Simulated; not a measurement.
# PtS2 (1T monolayer): the gap up the ladder of methods

Wanted: a ladder of band gaps for PtS2 (1T monolayer), cheapest first.

Calculated with an electronic-structure code; density functionals, hybrids and G0W0, plane waves, PAW.

## (1) The structure

The cell holds 3 atoms: 1 Pt and 2 S. Its edges and angles: a = 3.538 Å, b = 3.538 Å, c = 28.100 Å, α = 90.0°, β = 90.0°, γ = 120.0°. Vacuum lies along c.

The structure was relaxed with PBEsol. The runs that relaxed it are not among those shown. Spin-orbit coupling is left out unless a step names it. The Coulomb interaction is cut off across the vacuum.

## (2) PBEsol on the 6×6×1 mesh

The cheap functional maps the bands first; the places of the edges decide which points the dearer methods must see.

This step: DFT, PBEsol, plane waves, PAW; PAW set soft_1.

Contents of input.yaml:

```yaml
crystal:
  lattice:
    - [3.5379929514, 0.0, 0.0]
    - [-1.7689964757, 3.0639917743, 0.0]
    - [0.0, 0.0, 28.1]
  atoms:
    - { symbol: Pt, position: [0.0, 0.0, 0.5] }
    - { symbol: S, position: [0.3333333333, 0.6666666667, 0.5432342629] }
    - { symbol: S, position: [0.6666666667, 0.3333333333, 0.4567657371] }
  periodic: [true, true, false]
kpoints:
  mp_grid: { grid: [6, 6, 1] }
  band_path:
    path:
      - [0, 0, 0]
      - [0.5, 0, 0]
      - [0.3333333333333, 0.3333333333333, 0]
      - [0, 0, 0]
    npoints: 10
hamiltonian:
  xc: pbesol
  pseudopotentials: { kind: paw, paw: { folder: soft_1 }, xc_functional: pbe }
scf:
  occupations: { method: fermi_dirac, width: 0.02 }
  n_extra_bands: 5
output:
  eigenvalues: true
  forces: true
  stress: true
  write_density: true
  write_potential: true
  elf: true
  volumetric_format: npy
```

On the command line:

```console
> dft run input.yaml --threads 8 --pin off --max-ram 17510MiB --backend cpu --events-out ev --progress --plain --runs-dir out
```

Numbers of over 12 decimals in the logs are rounded to 6 here.

Log:

```text
scf.n_extra_bands = 5 over 15 filled bands (N_el = 30.0): the run solves 20 bands
Engine: dft, x86_64-unknown-linux-gnu
Pseudopotentials: kind: paw
Pseudopotential: Pt, paw, valence charge 18, recommended cutoff 420 eV (normal), soft_1/Pt.paw
Pseudopotential: S, paw, valence charge 6, recommended cutoff 420 eV (normal), soft_1/S.paw
Functional definition: PBEsol
  exchange = pbesol_x
  correlation = pbesol_c
Crystal: 3 atoms, lattice volume = 304.615 Å³
Basis set: ecut = 420 eV, 5919 PW (Γ), exchange–correlation on 48×48×384 points (8 copies of the dense FFT grid, shifted against one another)
Bands: 20, of which v1, the nominal top of the filled ones, is band 15 counted from 1 (14 counted from 0)
Symmetry: 12 space group operations
Space group: P-3m1 (ITA 164), of the structure as read, at distance tolerance 6.7e-5 Å
k-points: 7 of 36
Non-local potential: Pt, projectors of the file, l = 0: 3, l = 1: 2, l = 2: 2, l = 3: 1
Non-local potential: S, projectors of the file, l = 0: 2, l = 1: 2, l = 2: 1
PAW form: soft (Blöchl's): semilocal exchange-correlation on the pseudo side does not see the compensation charge
PAW frozen core: Pt, regenerated for the run's functional, and the local potential with it (the file was generated under x = pbe(κ = 0.804, μ = 0.219515), c = pbe(β = 0.066725))
PAW frozen core: S, regenerated for the run's functional, and the local potential with it (the file was generated under x = pbe(κ = 0.804, μ = 0.219515), c = pbe(β = 0.066725))
PAW one-centre angular grid: Pt, 590 points (default); XC on 64 Gauss nodes
PAW one-centre angular grid: S, 110 points (default); XC on 64 Gauss nodes
Initial density: superposition of atomic densities (neutral atoms: chi_scale 0, normalization atom)
Initial wavefunctions: pseudopotential atomic-orbital guess
Functional: x = pbesol(κ = 0.804, μ = 0.123457), c = pbesol(β = 0.046)
SCF iter   1: F=—  HF=-14157.734251 eV  |F-HF|=—  |Δ(HF+E_count)|=         —  Δρ=4.31e-2  dr2=6.69e0  ethr=3.10e-3  ⟨swp⟩=17.0  Hψ=1465  notcnv=0
preconditioner: auto → none  [insulator: Δε(μ)=2.006 eV  Ē_g=9.955 eV  σ=0.020 eV  W_gap=1.00  n_scr=16 (ndim 8)  ℏωp=10.0 eV  f_vac=0.776  D(μ)=0.00/eV (n_scr^D=0)  ε∞_Penn≈2.0]
SCF iter   2: F=—  HF=-14158.649881 eV  |F-HF|=—  |Δ(HF+E_count)|=   9.16e-1  Δρ=4.21e-2  dr2=1.08e1  ethr=3.10e-3  ⟨swp⟩=5.4  Hψ=536  notcnv=0  defer=7
SCF iter   3: F=—  HF=-14156.466654 eV  |F-HF|=—  |Δ(HF+E_count)|=    2.18e0  Δρ=1.18e-2  dr2=4.15e-1  ethr=3.10e-3  ⟨swp⟩=4.6  Hψ=453  notcnv=0  defer=6
SCF iter   4: F=—  HF=-14156.389181 eV  |F-HF|=—  |Δ(HF+E_count)|=   7.75e-2  Δρ=2.80e-3  dr2=2.63e-2  ethr=1.38e-3  ⟨swp⟩=3.6  Hψ=349  notcnv=0  defer=7
SCF iter   5: F=—  HF=-14156.383356 eV  |F-HF|=—  |Δ(HF+E_count)|=   5.83e-3  Δρ=5.91e-4  dr2=1.68e-3  ethr=8.77e-5  ⟨swp⟩=4.3  Hψ=360  notcnv=0  defer=7
SCF iter   6: F=—  HF=-14156.382995 eV  |F-HF|=—  |Δ(HF+E_count)|=   3.61e-4  Δρ=8.47e-5  dr2=3.39e-5  ethr=5.61e-6  ⟨swp⟩=3.3  Hψ=279  notcnv=0  defer=7
SCF iter   7: F=—  HF=-14156.383098 eV  |F-HF|=—  |Δ(HF+E_count)|=   1.03e-4  Δρ=2.38e-5  dr2=7.74e-7  ethr=1.13e-7  ⟨swp⟩=3.7  Hψ=320  notcnv=0  defer=7
SCF iter   8: F=-14156.383098 eV  HF=-14156.383098 eV  |F-HF|=1.64e-8  |Δ(HF+E_count)|=   2.12e-7  Δρ=4.14e-6  dr2=4.61e-8  ethr=3.33e-10  ⟨swp⟩=29.7  Hψ=1830  notcnv=0
SCF 1 converged in 8 iterations: F = -14156.383098 eV  dr2 = 4.61e-8
[...]
NSCF: frozen V_eff on 31 k-points
WARN: The output density's exchange-correlation potential varies sharply where the density is thin. Do not read a vacuum level from v_tot or v_xc, or from such a field of the output density. On a cell that repeats whose density bears no net charge and no dipole along the vacuum's axis use v_es (v_loc + v_h of the components); under efield.dipole_correction with no amplitude use v_es + v_field, which holds any externa [...]
SCF converged after 8 iterations
Free energy (F): -14156.383098 eV
Harris-Foulkes:  -14156.383098 eV  (|F-HF|=1.64e-8)
Internal energy: -14156.383098 eV  (E = F + TS)
E sigma→0 (E₀):  -14156.383098 eV
Fermi energy:    -5.320123 eV
--- Per-component energies (eV) ---
  E_band       = -811.131446
  E_kinetic    = 805.934301
  E_local      = -47240.297894  (includes V_loc(G=0)·N_el)
  E_nonlocal   = 275.610852
  E_hartree    = 23061.035664
  E_xc         = -406.389806
  E_vxc        = -435.196836  (∫ρ·V_xc dr)
  E_paw        = -10530.039119  (= ΣΔE_a)
  E_vpaw       = -339.230351  (= ΣTr[D̂ρ^β])
  E_aug_tail   = 0.001110  (compensation charges beyond the density's cutoff)
  E_ewald      = 19877.350865
  E_core_change = 0.410930  (= ΣΔE_core)
  E_smearing   = -0.000000  (= −TS)
  E_closure    = -0.000000  (closes the sum)
  Σ components = -14156.383098   (vs F -14156.383098, Δ=0.00e0)
--- Forces (eV/Å), atoms counted from 1 ---
  atom   1  Pt     0.00000000     0.00000000     0.00000000
  atom   2  S     -0.00000000     0.00000000    -0.00018453
  atom   3  S      0.00000000    -0.00000000     0.00018453
  max |Σ_I F_I| component: 2.71e-20 eV/Å
--- 2D stress c σ (N/m, compression-positive) ---
       -0.037237      -0.000000      -0.000000
       -0.000000      -0.037237      -0.000000
        0.000000       0.000000       0.000000
  P = ½ c Tr σ = -0.0372 N/m
--- Band table (eV; the first three rows and the last of 7) ---
  k-point 0: bands = [... 11 lower, -7.1470, -7.0708, -6.6450, -6.6450, -3.0377, -3.0377, -0.8503 (-0.8507°), -0.6586, ... 1 higher]
  k-point 1: bands = [... 11 lower, -8.1298, -6.6304, -6.5823, -6.3824, -4.2903, -3.4031, -0.1527 (-0.1544°), 0.0095, ... 1 higher]
  k-point 2: bands = [... 11 lower, -8.5499, -7.5573, -7.2632, -6.7990, -4.1618, -3.4387, -0.6923, 1.0324, ... 1 higher]
  k-point 6: bands = [... 11 lower, -8.9543, -8.7066, -7.0982, -7.0982, -4.1765, -4.1765, 0.6040, 2.6434, ... 1 higher]
  ° read free of the cell's end (the report's vacuum.weakly_bound_levels)
```

Elapsed: 1.3 s, on 8 threads of INTEL XEON PLATINUM 8581C at 2.10GHz (Emerald Rapids), shared host; peak memory 0.63 GiB; 7 s of CPU time.

Reading the cycles: dr2 is the Hartree energy of the density residual (eV), the measure of convergence; HF is the Harris–Foulkes estimate of the energy, which meets the free energy F at convergence.

This step gave:

```yaml
filled_bands: 15
gap: 1.781 eV
valence_top_at: k = (0.167, 0.167, 0.000)
conduction_bottom_at: k = (0.250, 0.000, 0.000)
least_direct_gap: 1.935 eV
cell_height: 28.1 Å
thickness_between_outer_atoms: 2.430 Å
ionisation_potential_top_face: 6.351 eV
electron_affinity_top_face: 4.570 eV
```

The gap is indirect, with the least direct gap 0.15 eV higher.

## (3) PBEsol+SOC on the 9×9×1 mesh

Spin-orbit coupling can split or shift the edges; a non-collinear run measures by how much.

This step: DFT, PBEsol with spin-orbit coupling, plane waves, PAW; PAW set soft_1.

Changes to input.yaml since step 2:

```diff
@@ -11,3 +11,3 @@
 kpoints:
-  mp_grid: { grid: [6, 6, 1] }
+  mp_grid: { grid: [9, 9, 1] }
   band_path:
@@ -21,6 +21,9 @@
   xc: pbesol
-  pseudopotentials: { kind: paw, paw: { folder: soft_1 }, xc_functional: pbe }
+  pseudopotentials: { kind: paw_fr, paw: { folder: soft_1 }, xc_functional: pbe }
 scf:
-  occupations: { method: fermi_dirac, width: 0.02 }
-  n_extra_bands: 5
+  occupations: { method: fixed }
+  n_extra_bands: 10
+magnetization:
+  noncollinear: true
+  spin_orbit: true
 output:
@@ -29,5 +32 @@
   stress: true
-  write_density: true
-  write_potential: true
-  elf: true
-  volumetric_format: npy
```

Log:

```text
[...]
non-collinear run that drives no moment, with spin-orbit: no starting moment large enough to seed its density (crystal.atoms[].spin), no starting occupations that ask for one, no magnetisation constraint and no magnetic field, so the semilocal B_xc is pinned to zero
Crystal: 3 atoms, lattice volume = 304.615 Å³
Basis set: ecut = 420 eV, 5919 PW (Γ), exchange–correlation on 48×48×384 points (8 copies of the dense FFT grid, shifted against one another)
Bands: 40, of which v1, the nominal top of the filled ones, is band 30 counted from 1 (29 counted from 0)
Symmetry: 12 space group operations + 12 with time reversal
[...]
k-points: 12 of 81
Projection manifold: j_resolved (fully-relativistic pseudo-atomic orbitals)
[...]
--- Forces (eV/Å), atoms counted from 1 ---
  atom   1  Pt    -0.00000000     0.00000000     0.00000000
  atom   2  S     -0.00000000     0.00000000     0.03282654
  atom   3  S      0.00000000    -0.00000000    -0.03282654
  max |Σ_I F_I| component: 1.04e-17 eV/Å
--- 2D stress c σ (N/m, compression-positive) ---
       -0.037552      -0.000000      -0.000000
       -0.000000      -0.037552      -0.000000
        0.000000       0.000000       0.000000
  P = ½ c Tr σ = -0.0376 N/m
--- Band table (eV; the first three rows and the last of 12) ---
  k-point 0: bands = [... 26 lower, -6.7773, -6.7773, -6.5497, -6.5497, -3.1662, -3.1662, -2.8939, -2.8939, ... 6 higher]
  k-point 1: bands = [... 26 lower, -6.6499, -6.6499, -6.3371, -6.3371, -3.7860, -3.7860, -3.2111, -3.2111, ... 6 higher]
  k-point 2: bands = [... 26 lower, -6.5677, -6.5677, -6.3656, -6.3656, -4.5412, -4.5412, -3.4793, -3.4793, ... 6 higher]
  k-point 11: bands = [... 26 lower, -7.1699, -7.1699, -7.0000, -7.0000, -4.1930, -4.1930, -4.1016, -4.1016, ... 6 higher]
  ° read free of the cell's end (the report's vacuum.weakly_bound_levels)
[key lines of the parts left out:]
SCF converged after 9 iterations
Magnetization: |M| = 0.0000 μB,  M = (+0.0000, +0.0000, +0.0000) μB
Free energy (F): -14190.411770 eV
Fermi energy:    -6.309737 eV
```

Wall time 8.5 s (8 threads); peak memory 1.7 GiB.

Numbers from this step:

| Quantity | Value |
| --- | --- |
| filled bands | 30 |
| gap | 1.746 eV |
| valence top at | k = (0.167, 0.167, 0.000) |
| conduction bottom at | k = (0.000, 0.222, 0.000) |
| least direct gap | 1.824 eV |
| cell height | 28.1 Å |
| thickness between outer atoms | 2.430 Å |
| ionisation potential (top face) | 6.287 eV |
| electron affinity (top face) | 4.541 eV |

The gap stands −0.04 eV against PBEsol.

## (4) r2SCAN on the 9×9×1 mesh

r2SCAN sits between gradient functionals and hybrids in what it does to gaps, at little more than semilocal cost.

This step: DFT, r2SCAN, plane waves, PAW; PAW set soft_1.

Contents of input.yaml:

```yaml
crystal:
  lattice:
    - [3.5379929514, 0.0, 0.0]
    - [-1.7689964757, 3.0639917743, 0.0]
    - [0.0, 0.0, 28.1]
  atoms:
    - { symbol: Pt, position: [0.0, 0.0, 0.5] }
    - { symbol: S, position: [0.3333333333, 0.6666666667, 0.5432342629] }
    - { symbol: S, position: [0.6666666667, 0.3333333333, 0.4567657371] }
  periodic: [true, true, false]
kpoints:
  mp_grid: { grid: [9, 9, 1] }
  band_path:
    path:
      - [0.0, 0.0, 0.0]
      - [0.5, 0.0, 0.0]
      - [0.3333333333, 0.3333333333, 0.0]
      - [0.1666666667, 0.1666666667, 0.0]
      - [0.25, 0.0, 0.0]
      - [0.2, 0.0, 0.0]
    npoints: 1
hamiltonian:
  xc: r2scan
  pseudopotentials: { kind: paw, paw: { folder: soft_1 } }
scf:
  occupations: { method: fixed }
  n_extra_bands: 5
output:
  eigenvalues: true
  forces: true
  stress: true
  write_density: true
  write_potential: true
  elf: true
  volumetric_format: npy
```

Log:

```text
[...]
Crystal: 3 atoms, lattice volume = 304.615 Å³
Basis set: ecut = 500 eV, 7819 PW (Γ), exchange–correlation on 108×108×864 points (64 copies of the dense FFT grid, shifted against one another)
Bands: 20, of which v1, the nominal top of the filled ones, is band 15 counted from 1 (14 counted from 0)
Symmetry: 12 space group operations
[...]
k-points: 12 of 81
[...]
k-point 1: bands = [... 11 lower, -8.0700, -7.0906, -6.8649, -6.6859, -3.7792, -3.2785, -0.0696 (-0.0766°), 0.0753, ... 1 higher]
  k-point 2: bands = [... 11 lower, -8.6914, -6.9844, -6.8994, -6.7671, -4.5785, -3.5264, 0.3472 (0.3463°), 0.6725, ... 1 higher]
  k-point 11: bands = [... 11 lower, -9.3709, -9.0040, -7.4357, -7.4357, -4.2021, -4.2021, 0.8600, 3.0982, ... 1 higher]
  ° read free of the cell's end (the report's vacuum.weakly_bound_levels)
[key lines of the parts left out:]
SCF converged after 8 iterations
Free energy (F): -14351.174168 eV
Fermi energy:    -6.685892 eV
P = ½ c Tr σ = 1.0016 N/m
```

It took 2.6 s on 8 threads; peak memory 1.3 GiB; 16 s of CPU time.

This step gave:

* gap: 2.054 eV
* valence top at: k = (0.167, 0.167, 0.000)
* conduction bottom at: k = (0.250, 0.000, 0.000)
* least direct gap: 2.189 eV
* ionisation potential (top face): 6.635 eV
* electron affinity (top face): 4.582 eV

The gap stands +0.27 eV against PBEsol.

## (5) HSE06 on the 6×6×1 mesh

The screened hybrid is the usual rung above semilocal functionals: a quarter of exact exchange, cut off beyond a few ångström.

This step: DFT, HSE06, plane waves, PAW; PAW set soft_1.

Changes to input.yaml since step 4:

```diff
@@ -11,3 +11,3 @@
 kpoints:
-  mp_grid: { grid: [9, 9, 1] }
+  mp_grid: { grid: [6, 6, 1] }
   band_path:
@@ -22,3 +22,3 @@
 hamiltonian:
-  xc: r2scan
+  xc: hse06
   pseudopotentials: { kind: paw, paw: { folder: soft_1 } }
@@ -27,6 +27,5 @@
   n_extra_bands: 5
+  convergence: { dr2_threshold: 1.0e-10 }
 output:
   eigenvalues: true
-  forces: true
-  stress: true
   write_density: true
```

Log:

```text
[...]
davidson cushion auto → on  (no smearing: the cushion is to keep the highest requested band from converging to the state above it; pin scf.eigensolver.cushion to override)
Crystal: 3 atoms, lattice volume = 304.615 Å³
Basis set: ecut = 420 eV, 5919 PW (Γ)
Bands: 20, of which v1, the nominal top of the filled ones, is band 15 counted from 1 (14 counted from 0)
Symmetry: 12 space group operations
[...]
k-points: 7 of 36
[...]
k-point 0: bands = [... 11 lower, -8.1199, -7.6342, -7.1797, -7.1797, -2.7388, -2.7388, -0.6489, -0.4046, ... 1 higher]
  k-point 1: bands = [... 11 lower, -9.0593, -7.2144, -7.2007, -7.1652, -4.0608, -3.0941, -0.0438, 0.0893, ... 1 higher]
  k-point 2: bands = [... 11 lower, -9.5776, -8.3900, -8.0548, -7.5362, -3.9198, -3.1168, -0.1604, 1.3501, ... 1 higher]
  k-point 6: bands = [... 11 lower, -10.3190, -9.4204, -8.0844, -8.0844, -3.8797, -3.8797, 1.3138, 3.1468, ... 1 higher]
  the weakly bound empty levels are not read free of the cell's end (exact_exchange)
[key lines of the parts left out:]
Free energy (F): -14333.139265 eV
Fermi energy:    -7.015288 eV
```

Elapsed: 25 s, on 8 threads; peak memory 3.7 GiB; 2.7 min of CPU time.

This step gave:

* gap: 2.671 eV
* valence top at: k = (0.167, 0.167, 0.000)
* conduction bottom at: k = (0.250, 0.000, 0.000)
* least direct gap: 2.830 eV
* ionisation potential (top face): 7.015 eV
* electron affinity (top face): 4.344 eV

The gap stands +0.89 eV against PBEsol.

## (6) PBE0 on the 6×6×1 mesh

PBE0 keeps its quarter of exact exchange at all distances, which suits crystals with ε∞ near 4 best.

This step: DFT, PBE0, plane waves, PAW; PAW set soft_1.

Changes to input.yaml since step 5:

```diff
@@ -22,3 +22,3 @@
 hamiltonian:
-  xc: hse06
+  xc: pbe0
   pseudopotentials: { kind: paw, paw: { folder: soft_1 } }
@@ -27,8 +27,3 @@
   n_extra_bands: 5
-  convergence: { dr2_threshold: 1.0e-10 }
 output:
   eigenvalues: true
-  write_density: true
-  write_potential: true
-  elf: true
-  volumetric_format: npy
```

Log:

```text
[...]
Crystal: 3 atoms, lattice volume = 304.615 Å³
Basis set: ecut = 420 eV, 5919 PW (Γ)
Bands: 20, of which v1, the nominal top of the filled ones, is band 15 counted from 1 (14 counted from 0)
Symmetry: 12 space group operations
[...]
k-points: 7 of 36
[...]
SCF iter   7: F=-14329.924835 eV  HF=-14329.924854 eV  |F-HF|=1.94e-5  |Δ(HF+E_count)|=   9.13e-5  Δρ=7.66e-5  dr2=2.41e-5  ethr=1.87e-6  ⟨swp⟩=4.6  Hψ=415  notcnv=0  defer=2
[...]
k-point 0: bands = [... 11 lower, -8.5302, -8.0240, -7.5381, -7.5381, -2.3846, -2.3846, -0.3884, -0.1723, ... 1 higher]
  k-point 1: bands = [... 11 lower, -9.4672, -7.5763, -7.5735, -7.5351, -3.7337, -2.7436, 0.1883, 0.2960, ... 1 higher]
  k-point 2: bands = [... 11 lower, -9.9913, -8.7795, -8.4339, -7.9115, -3.5774, -2.7591, 0.1994, 1.5802, ... 1 higher]
  k-point 6: bands = [... 11 lower, -10.7431, -9.8011, -8.4803, -8.4803, -3.5255, -3.5255, 1.6960, 3.5118, ... 1 higher]
  the weakly bound empty levels are not read free of the cell's end (exact_exchange)
[key lines of the parts left out:]
Free energy (F): -14330.724264 eV
Fermi energy:    -7.378825 eV
```

Elapsed: 26 s, on 8 threads; peak memory 3.8 GiB; 2.9 min of CPU time.

Numbers from this step:

- gap: 3.345 eV
- valence top at: k = (0.167, 0.167, 0.000)
- conduction bottom at: k = (0.250, 0.000, 0.000)
- least direct gap: 3.496 eV
- ionisation potential (top face): 7.379 eV
- electron affinity (top face): 4.034 eV

The gap stands +1.56 eV against PBEsol.

(Part 1 of 2 ends here.)

[Paths, hosts, dates, memory and timing lines, banners, echoed tables and standing remarks are left out of the program output.]

[Logs are printed without paths, hosts, clocks, repeated set-up lines and the standing remarks that a program may print on its own settings, such as how far it seeks lower states.]

[Runs of the session that timed out or met a known fault of the program may be left out.]

[Cells called generated may have been cut or substituted from an entry of the Crystallography Open Database or the Materials Project.]

[Hosts, paths, dates, database ids (printed as entryN), source tags and the programs' standing remarks are cut or masked in the printed files.]
